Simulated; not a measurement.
# Scatterers in a linear Tl chain, part 3 of 5

Aim: how strongly do single defects scatter electrons in this chain?

DFT PBE, plane waves, PAW; relaxation of a chain's period (the session's first sound run).

So far. Step 3 (Bands of the perfect wire): At the computed energy nearest the Fermi level there are 3 channels a spin, and the thermal average gives 2.99 G₀. Step 4 (Relaxation of the scattering region, 12 atoms, spin …): The largest force component on a free atom ends at 0.006 eV/Å, under the limit of 0.03. Pd ends nearest to Tl at 2.64 Å and Tl at 2.64 Å.

**6. Relaxation of the scattering region, 12 atoms, spin none**

This step: DFT PBE, plane waves, PAW; relaxation of a junction in a chain, ends held.

System of this step: linear Tl chain, two Tl replaced by Si, 2 periods apart. The cell holds 12 atoms: 10 Tl and 2 Si. Cell: a = 7.500 Å, b = 7.500 Å, c = 35.099 Å, α = 90.0°, β = 90.0°, γ = 90.0°. Regions: held atoms, 8 atoms (8 Tl); free atoms, 4 atoms (2 Tl and 2 Si). Vacuum lies along a and b. The structure's axis is c.

4 atoms at the defect are free to relax, while 8 stay where the perfect chain has them, so that the ends still repeat as a lead.

The input, input.yaml:

```yaml
crystal:
  lattice:
    - [7.5, 0.0, 0.0]
    - [0.0, 7.5, 0.0]
    - [0.0, 0.0, 35.0988171773]
  atoms:
    - { symbol: Tl, position: [0.5, 0.5, 0.0] }
    - { symbol: Tl, position: [0.5, 0.5, 0.086239414] }
    - { symbol: Tl, position: [0.5, 0.5, 0.172478828] }
    - { symbol: Tl, position: [0.5, 0.5, 0.258718243] }
    - { symbol: Tl, position: [0.5, 0.5, 0.344957657] }
    - { symbol: Si, position: [0.5, 0.5, 0.422478828] }
    - { symbol: Tl, position: [0.5, 0.5, 0.5] }
    - { symbol: Si, position: [0.5, 0.5, 0.577521172] }
    - { symbol: Tl, position: [0.5, 0.5, 0.655042343] }
    - { symbol: Tl, position: [0.5, 0.5, 0.741281757] }
    - { symbol: Tl, position: [0.5, 0.5, 0.827521172] }
    - { symbol: Tl, position: [0.5, 0.5, 0.913760586] }
kpoints:
  mp_grid: { grid: [1, 1, 2] }
scf:
  occupations: { method: fermi_dirac, width: 0.05 }
hamiltonian:
  xc: pbe
relax:
  constraints: [{ sites: [0, 1, 2, 3, 8, 9, 10, 11] }]
  f_tol: 0.03
  max_steps: 40
```

Launch:

```bash
$ dft run input.yaml --threads 4 --pin off --max-ram 8192MiB --backend cpu --events-out ev --progress --plain --runs-dir out
```

Numbers of over 12 decimals in the logs are rounded to 6 here.

The log of the run:

```text
[...]
Crystal: 12 atoms, lattice volume = 1974.308 Å³
Basis set: ecut = 420 eV, 38605 PW (Γ), exchange–correlation on 108×108×480 points (8 copies of the dense FFT grid, shifted against one another)
Bands: 83, of which v1, the nominal top of the filled ones, is band 69 counted from 1 (68 counted from 0)
Symmetry: 8 space group operations
k-points: 2
[...]
SCF iter   1: F=—  HF=-115697.977685 eV  |F-HF|=—  |Δ(HF+E_count)|=         —  Δρ=5.57e-3  dr2=1.89e1  ethr=1.77e-3  ⟨swp⟩=5.5  Hψ=552  notcnv=0
[...]
SCF iter   8: F=-115697.768064 eV  HF=-115697.768069 eV  |F-HF|=5.11e-6  |Δ(HF+E_count)|=   3.84e-6  Δρ=9.47e-6  dr2=7.03e-6  ethr=1.63e-8  ⟨swp⟩=5.0  Hψ=553  notcnv=0
SCF 1 converged in 8 iterations: F = -115697.768064 eV  dr2 = 7.03e-6
[...]
relax step   1: F+E_penalty+E_count = -115697.76806354 eV  Δ(F+E_penalty+E_count) = +0.000e0 eV  max|allowed force component| = 6.737e-1 eV/Å  Δτ_max = 0.0000 Å  (8 SCF iters, dr2 threshold 2.25e-5 eV, accepted)
[...]
SCF iter   7: F=-115697.856266 eV  HF=-115697.856285 eV  |F-HF|=1.89e-5  |Δ(HF+E_count)|=   1.86e-5  Δρ=1.40e-5  dr2=2.54e-5  ethr=2.06e-8  ⟨swp⟩=3.5  Hψ=721  notcnv=0
SCF 2 converged in 7 iterations: F = -115697.856266 eV  dr2 = 2.54e-5
relax step   2: F+E_penalty+E_count = -115697.85626571 eV  Δ(F+E_penalty+E_count) = -8.820e-2 eV  max|allowed force component| = 2.898e-1 eV/Å  Δτ_max = 0.1509 Å  (7 SCF iters, dr2 threshold 2.84e-5 eV, accepted)
[...]
SCF iter   9: F=-115697.926773 eV  HF=-115697.926776 eV  |F-HF|=3.30e-6  |Δ(HF+E_count)|=   1.68e-6  Δρ=7.10e-6  dr2=5.00e-6  ethr=3.80e-9  ⟨swp⟩=5.0  Hψ=605  notcnv=0
SCF 3 converged in 9 iterations: F = -115697.926773 eV  dr2 = 5.00e-6
[...]
relax step   3: F+E_penalty+E_count = -115697.92677282 eV  Δ(F+E_penalty+E_count) = -7.051e-2 eV  max|allowed force component| = 2.048e-1 eV/Å  Δτ_max = 0.1950 Å  (9 SCF iters, dr2 threshold 5.25e-6 eV, accepted)
[...]
relax step   4: F+E_penalty+E_count = -115697.93751958 eV  Δ(F+E_penalty+E_count) = -1.075e-2 eV  max|allowed force component| = 6.787e-1 eV/Å  Δτ_max = 0.1974 Å  (9 SCF iters, dr2 threshold 7.76e-6 eV, accepted)
[...]
relax step   5: F+E_penalty+E_count = -115697.96183474 eV  Δ(F+E_penalty+E_count) = -2.432e-2 eV  max|allowed force component| = 1.129e-1 eV/Å  Δτ_max = 0.1081 Å  (6 SCF iters, dr2 threshold 1.00e-4 eV, accepted)
SCF iter   1: F=—  HF=-115697.964629 eV  |F-HF|=—  |Δ(HF+E_count)|=         —  Δρ=3.65e-4  dr2=7.23e-2  ethr=4.30e-4  ⟨swp⟩=2.0  Hψ=251  notcnv=0  defer=1
[...]
SCF iter   9: F=-115697.963272 eV  HF=-115697.963273 eV  |F-HF|=2.29e-8  |Δ(HF+E_count)|=   1.25e-8  Δρ=5.02e-7  dr2=3.29e-8  ethr=7.25e-11  ⟨swp⟩=5.0  Hψ=576  notcnv=0
SCF 6 converged in 9 iterations: F = -115697.963272 eV  dr2 = 3.29e-8
relax step   6: F+E_penalty+E_count = -115697.96327248 eV  Δ(F+E_penalty+E_count) = -1.438e-3 eV  max|allowed force component| = 2.015e-2 eV/Å  Δτ_max = 0.0268 Å  (9 SCF iters, accepted)
NSCF: frozen V_eff on 2 k-points
the band table was solved once a step of the walk had ended and its energy, with any forces and stress, was formed, with the checks that follow a solve (768 applications of the Hamiltonian). They found nothing against the state; the energy, forces and stress were not computed again (output.eigenvalues in the input reference)
SCF converged after 9 iterations
Free energy (F): -115697.963272 eV
[...]
Internal energy: -115697.700398 eV  (E = F + TS)
E sigma→0 (E₀):  -115697.831835 eV
Entropy (-TS):   -0.262874 eV (-21.906 meV/atom)
Fermi energy:    -1.115506 eV
[...]
--- Forces (eV/Å), atoms counted from 1 ---
  atom   1  Tl     0.00000000     0.00000000     0.05311161
  atom   2  Tl     0.00000000     0.00000000     0.03227157
  atom   3  Tl     0.00000000     0.00000000    -0.28389183
  atom   4  Tl     0.00000000     0.00000000     0.37299133
  atom   5  Tl     0.00000000     0.00000000     0.00404144
  atom   6  Si     0.00000000     0.00000000    -0.02015239
  atom   7  Tl     0.00000000     0.00000000     0.01425599
  atom   8  Si     0.00000000     0.00000000    -0.01233981
  atom   9  Tl     0.00000000     0.00000000    -0.30352457
  atom  10  Tl     0.00000000     0.00000000    -0.08655388
  atom  11  Tl    -0.00000000     0.00000000     0.15712531
  atom  12  Tl    -0.00000000     0.00000000     0.07265132
  max |Σ_I F_I| component: 1.39e-5 eV/Å
--- Band table (eV) ---
  k-point 0: bands = [... 65 lower, -1.5272, -1.2000, -1.2000, -1.1628, -1.1628, -1.0509, -0.9153, -0.9153, ... 10 higher]
  k-point 1: bands = [... 65 lower, -1.5588, -1.2352, -1.2352, -1.0652, -1.0652, -1.0185, -1.0185, -0.6172, ... 10 higher]
--- Relaxed structure (6 steps of the walk, 6 accepted, 0 SCFs on fresh bases) ---
  F+E_penalty+E_count = -115697.96327248 eV   max|allowed force component| = 2.015e-2 eV/Å
  atoms:
    - { symbol: Tl, position: [0.5, 0.5, 0.0] }
    - { symbol: Tl, position: [0.5, 0.5, 0.086239414] }
    - { symbol: Tl, position: [0.5, 0.5, 0.172478828] }
    - { symbol: Tl, position: [0.5, 0.5, 0.258718243] }
    - { symbol: Tl, position: [0.5, 0.5, 0.361464] }
    - { symbol: Si, position: [0.5, 0.5, 0.438238] }
    - { symbol: Tl, position: [0.5, 0.5, 0.509172] }
    - { symbol: Si, position: [0.5, 0.5, 0.580470] }
    - { symbol: Tl, position: [0.5, 0.5, 0.655042343] }
    - { symbol: Tl, position: [0.5, 0.5, 0.741281757] }
    - { symbol: Tl, position: [0.5, 0.5, 0.827521172] }
    - { symbol: Tl, position: [0.5, 0.5, 0.913760586] }
```

Run time: 30 s. Hardware: 4 threads of Arm Neoverse V2, shared host; peak memory 2.1 GiB.

Step by step:

```
step  energy less that of the first step (eV)  largest force component (eV/Å)
   1                                   0.0000                          0.6737
   2                                  -0.0882                          0.2898
   3                                  -0.1587                          0.2048
   4                                  -0.1695                          0.6787
   5                                  -0.1938                          0.1129
   6                                  -0.1952                          0.0202
```

The atoms that moved most (Å):

| atom | dx | dy | dz | length |
| --- | --- | --- | --- | --- |
| Tl5 | 0.000 | 0.000 | 0.579 | 0.579 |
| Si6 | 0.000 | 0.000 | 0.553 | 0.553 |
| Tl7 | 0.000 | 0.000 | 0.322 | 0.322 |
| Si8 | 0.000 | 0.000 | 0.104 | 0.104 |

The relaxed structure:

```cif
data_structure
_symmetry_space_group_name_H-M 'P 1'
_symmetry_Int_Tables_number 1
_cell_length_a 7.5000
_cell_length_b 7.5000
_cell_length_c 35.0988
_cell_angle_alpha 90.000
_cell_angle_beta 90.000
_cell_angle_gamma 90.000
_cell_volume 1974.31
loop_
_atom_site_label
_atom_site_type_symbol
_atom_site_fract_x
_atom_site_fract_y
_atom_site_fract_z
_atom_site_occupancy
Tl1 Tl 0.50000 0.50000 0.00000 1
Tl2 Tl 0.50000 0.50000 0.08624 1
Tl3 Tl 0.50000 0.50000 0.17248 1
Tl4 Tl 0.50000 0.50000 0.25872 1
Tl5 Tl 0.50000 0.50000 0.36146 1
Si6 Si 0.50000 0.50000 0.43824 1
Tl7 Tl 0.50000 0.50000 0.50917 1
Si8 Si 0.50000 0.50000 0.58047 1
Tl9 Tl 0.50000 0.50000 0.65504 1
Tl10 Tl 0.50000 0.50000 0.74128 1
Tl11 Tl 0.50000 0.50000 0.82752 1
Tl12 Tl 0.50000 0.50000 0.91376 1
```

Numbers from this step:

- energy at zero smearing: -115697.8318 eV

The largest force component on a free atom ends at 0.020 eV/Å, under the limit of 0.03. The first Si ends nearest to Tl at 2.49 Å and Tl at 2.69 Å. 1 atom of the wire itself, hydrogen apart, moved by over 0.45 Å, up to 0.58 Å.

**7. The open system, 12 atoms (run 2)**

This step: DFT PBE, plane waves, PAW; transmission of a junction in a chain.

The transmission is computed for this geometry, without spin, unlike the transmission run before.

The input, input.yaml:

```yaml
crystal:
  lattice:
    - [7.5, 0.0, 0.0]
    - [0.0, 7.5, 0.0]
    - [0.0, 0.0, 35.0988171773]
  atoms:
    - { symbol: Tl, position: [0.5, 0.5, 0.0] }
    - { symbol: Tl, position: [0.5, 0.5, 0.086239414] }
    - { symbol: Tl, position: [0.5, 0.5, 0.172478828] }
    - { symbol: Tl, position: [0.5, 0.5, 0.258718243] }
    - { symbol: Tl, position: [0.5, 0.5, 0.3614641889] }
    - { symbol: Si, position: [0.5, 0.5, 0.4382375557] }
    - { symbol: Tl, position: [0.5, 0.5, 0.5091716894] }
    - { symbol: Si, position: [0.5, 0.5, 0.5804702526] }
    - { symbol: Tl, position: [0.5, 0.5, 0.655042343] }
    - { symbol: Tl, position: [0.5, 0.5, 0.741281757] }
    - { symbol: Tl, position: [0.5, 0.5, 0.827521172] }
    - { symbol: Tl, position: [0.5, 0.5, 0.913760586] }
kpoints:
  mp_grid: { grid: [1, 1, 4] }
scf:
  occupations: { method: fermi_dirac, width: 0.05 }
hamiltonian:
  xc: pbe
output:
  transmission:
    e_range: [-2, 2]
    de: 0.035
    kmesh: [1, 1]
    reduced_basis: true
    leads: [[11, 0]]
  dos: { projected: true, e_range: [-4, 3] }
  write_potential: true
  write_density: true
  volumetric_format: npy
```

The log of the run:

```text
[...]
Crystal: 12 atoms, lattice volume = 1974.308 Å³
Basis set: ecut = 420 eV, 38605 PW (Γ)
Bands: 83, of which v1, the nominal top of the filled ones, is band 69 counted from 1 (68 counted from 0)
Symmetry: 8 space group operations
[...]
k-points: 3 of 4 (time reversal used)
[...]
SCF iter   1: F=—  HF=-115698.305232 eV  |F-HF|=—  |Δ(HF+E_count)|=         —  Δρ=6.39e-3  dr2=2.16e1  ethr=1.77e-3  ⟨swp⟩=6.3  Hψ=979  notcnv=0
[...]
SCF iter  13: F=-115697.987120 eV  HF=-115697.987120 eV  |F-HF|=3.48e-8  |Δ(HF+E_count)|=   8.56e-9  Δρ=6.96e-7  dr2=4.39e-8  ethr=7.25e-11  ⟨swp⟩=6.3  Hψ=626  notcnv=0
SCF 1 converged in 13 iterations: F = -115697.987120 eV  dr2 = 4.39e-8
[...]
transmission: 44 of 264 steps passed
transmission: 88 of 264 steps passed
[...]
transmission: 264 of 264 steps passed
WARN: The output density's exchange-correlation potential varies sharply where the density is thin. Do not read a vacuum level from v_tot or v_xc, or from such a field of the output density. On a cell that repeats whose density bears no net charge and no dipole along the vacuum's axis use v_es (v_loc + v_h of the components); under efield.dipole_correction with no amplitude use v_es + v_field, which holds any externa [...]
SCF converged after 13 iterations
Free energy (F): -115697.987120 eV
[...]
Internal energy: -115697.734963 eV  (E = F + TS)
E sigma→0 (E₀):  -115697.861042 eV
Entropy (-TS):   -0.252157 eV (-21.013 meV/atom)
Fermi energy:    -1.119309 eV
[...]
--- Band table (eV) ---
  k-point 0: bands = [... 65 lower, -1.5415, -1.2064, -1.2064, -1.1688, -1.1688, -1.0626, -0.9212, -0.9212, ... 10 higher]
  k-point 1: bands = [... 65 lower, -1.5659, -1.2293, -1.2293, -1.1256, -1.1256, -0.9646, -0.9646, -0.7991, ... 10 higher]
  k-point 2: bands = [... 65 lower, -1.5657, -1.2414, -1.2414, -1.0715, -1.0715, -1.0243, -1.0243, -0.6232, ... 10 higher]
--- Transmission ---
  basis      : 497 plane waves across, 44 finite elements along
  points     : 1, standing for a mesh of 1 x 1
[...]
crystal 0  : Tl1, at the sites [11, 0], period 3.0269 Å, over 24.22 Å; its Hamiltonian steps by up to 37.0 meV: too much for a lead, lay more layers or, if its atoms are ordered, name the step of that order
[...]
filled         : 8.5 meV under the level at which it is neutral
    channels       : 3.000000e0 a spin
[...]
junction   : crystal 0 to crystal 0, 1.51 to 33.59 Å
    transmission   : 2.184020e0 a spin
    error estimate : 9.560446e-4 a spin from the reduction of the transverse basis, at the most 5.531509e-3 at -0.075000 eV
    conductance    : 2.9226e14 S/m² at 300 K (2.9508e14 on every other energy)
    error estimate : 1.0 % from the energy spacing and 0.0 % from band edges of the leads and from resonances (wavevectors taken as independent; lower de), 0.1 % from the reduction of the transverse basis, 13.2 % from the steps of its leads' Hamiltonians or their offsets (lay more layers), 0.6 % from the distance to neutral
    resistance     : 9.8929e-4 Ω µm² beyond half of each lead's own
```

Run time: 38 s. Hardware: 4 threads; peak memory 2.2 GiB; 2.3 min of CPU time.

Numbers from this step:

- energy at zero smearing: -115697.8610 eV
- transmission at the energy nearest the Fermi level, one spin: 2.184
- step of the lead's Hamiltonian: 37 meV
- conductance of the junction: 2.122 G₀

Transmission, one spin against energy, zero at the Fermi level:

```
energy (eV)  transmission, one spin
     -2.000                       0
     -1.895                       0
     -1.790                       0
     -1.685                       0
     -1.615                       0
     -1.510                       0
     -1.405                       0
     -1.300                       0
     -1.195                       0
     -1.090                   0.244
     -0.985                   0.362
     -0.915                   0.406
     -0.810                   0.446
     -0.705                   0.468
     -0.600                   0.481
     -0.495                   0.488
     -0.390                   0.493
     -0.285                   0.497
     -0.215                   0.500
     -0.110                    1.83
     -0.005                    2.18
      0.030                    2.26
      0.100                    1.89
      0.205                    1.13
      0.310                   0.860
      0.415                   0.777
      0.485                   0.761
      0.590                   0.767
      0.695                   0.796
      0.800                   0.844
      0.905                   0.914
      1.010                    1.01
      1.115                    1.14
      1.185                    1.26
      1.290                    1.50
      1.395                    1.83
      1.500                    2.25
      1.605                    2.66
      1.710                    2.87
      1.745                    2.88
      1.815                    2.82
      1.885                    2.69
```

The open channels of the lead, one spin by energy, zero at the Fermi level:

energy (eV), open channels of the lead, one spin and a bar:
```
   -1.195       0.00 
   -1.090       1.00 ##########
   -0.985       1.00 ##########
   -0.915       1.00 ##########
   -0.810       1.00 ##########
   -0.705       1.00 ##########
   -0.600       1.00 ##########
   -0.495       1.00 ##########
   -0.390       1.00 ##########
   -0.285       1.00 ##########
   -0.215       1.00 ##########
   -0.110       3.00 ##############################
   -0.005       3.00 ##############################
    0.100       3.00 ##############################
    0.205       3.00 ##############################
    0.310       3.00 ##############################
    0.415       3.00 ##############################
    0.485       3.00 ##############################
    0.590       3.00 ##############################
    0.695       3.00 ##############################
    0.800       3.00 ##############################
    0.905       3.00 ##############################
    1.010       3.00 ##############################
    1.115       3.00 ##############################
    1.185       3.00 ##############################
    1.290       3.00 ##############################
    1.395       3.00 ##############################
    1.500       3.00 ##############################
    1.605       3.00 ##############################
    1.710       3.00 ##############################
    1.815       3.00 ##############################
    1.885       3.00 ##############################
```

Projected DOS an atom over height of the atomic layer and energy from the Fermi level. Layers: Tl Tl Tl Tl Tl Si Tl Si Tl Tl Tl Tl (hydrogen named only where alone); broadened by a Gaussian of 0.15 eV, since few k-points sample the long cell.

Values in states/eV, 22 rows by 12 columns, each cell a mean:
```
1.75 0.58 1.39 1.12 1.79 0.48 0.87 0.45 1.31 0.76 1.59 0.45
0.91 1.02 0.73 1.15 1.02 0.31 0.54 0.36 0.86 0.97 0.85 0.90
0.26 2.09 0.27 1.79 0.53 0.28 0.32 0.44 0.60 1.78 0.36 1.97
1.43 1.15 0.59 1.76 0.35 0.42 0.21 0.62 0.31 1.72 0.86 0.98
2.24 1.12 1.49 2.49 0.64 1.15 0.26 1.36 0.49 2.10 1.82 1.21
1.67 1.81 3.00 2.62 1.34 2.62 0.26 2.19 1.27 1.80 2.68 2.26
1.87 2.00 2.39 1.76 1.19 2.55 0.52 1.86 1.31 1.69 2.19 2.08
0.71 0.70 0.65 0.49 0.77 2.89 1.90 3.24 1.05 0.58 0.61 0.67
0.53 0.56 0.46 0.42 0.45 1.57 1.12 1.85 0.58 0.27 0.30 0.43
0.27 0.29 0.24 0.23 0.10 0.17 0.12 0.19 0.09 0.10 0.15 0.22
0.07 0.07 0.07 0.11 0.22 0.27 0.13 0.28 0.18 0.17 0.12 0.09
0.16 0.15 0.15 0.27 0.57 0.71 0.33 0.72 0.48 0.43 0.29 0.21
0.06 0.06 0.06 0.11 0.20 0.25 0.11 0.25 0.17 0.15 0.11 0.08
0.00 0.00 0.00 0.00 0.01 0.01 0.00 0.01 0.01 0.01 0.00 0.00
0.00 0.00 0.00 0.00 0.00 0.00 0.00 0.00 0.00 0.00 0.00 0.00
0.00 0.00 0.00 0.00 0.00 0.00 0.00 0.00 0.00 0.00 0.00 0.00
0.00 0.00 0.00 0.00 0.00 0.00 0.00 0.00 0.00 0.00 0.00 0.00
0.01 0.00 0.01 0.01 0.06 0.07 0.06 0.06 0.06 0.03 0.02 0.01
0.04 0.04 0.04 0.09 0.54 0.63 0.58 0.59 0.54 0.27 0.14 0.07
0.04 0.03 0.04 0.09 0.55 0.63 0.58 0.59 0.54 0.27 0.14 0.07
0.00 0.00 0.00 0.01 0.06 0.07 0.06 0.07 0.06 0.03 0.02 0.01
0.00 0.00 0.00 0.00 0.00 0.00 0.00 0.00 0.00 0.00 0.00 0.00
```
Columns: height of the atomic layer (Å) from 0 to 32.1 (not evenly spaced); rows upwards: energy from the Fermi level (eV) from -3.98 to 1.47.

By hand: the program gives 2.9226 × 10^14 S/m² over the cell's cross-section of 56.25 Å² = 5.625 × 10^-19 m², so one cell conducts 1.644 × 10^-4 S. Divided by G0 = 2e²/h = 7.748 × 10^-5 S this is 2.12 G0, a resistance of 6.08 kΩ.

The conductance is 2.12 G₀, with 3 channels a spin open in the lead. The lead's Hamiltonian steps by 37.0 meV, which the program calls too much for a lead. The largest term of the program's error estimate is 13 %.

(Continued in part 4 of 5.)

[Logs are printed without paths, hosts, clocks, repeated set-up lines and the standing remarks that a program may print on its own settings, such as how far it seeks lower states.]

[Hosts, paths, dates, database ids (printed as entryN), source tags and the programs' standing remarks are cut or masked in the printed files.]
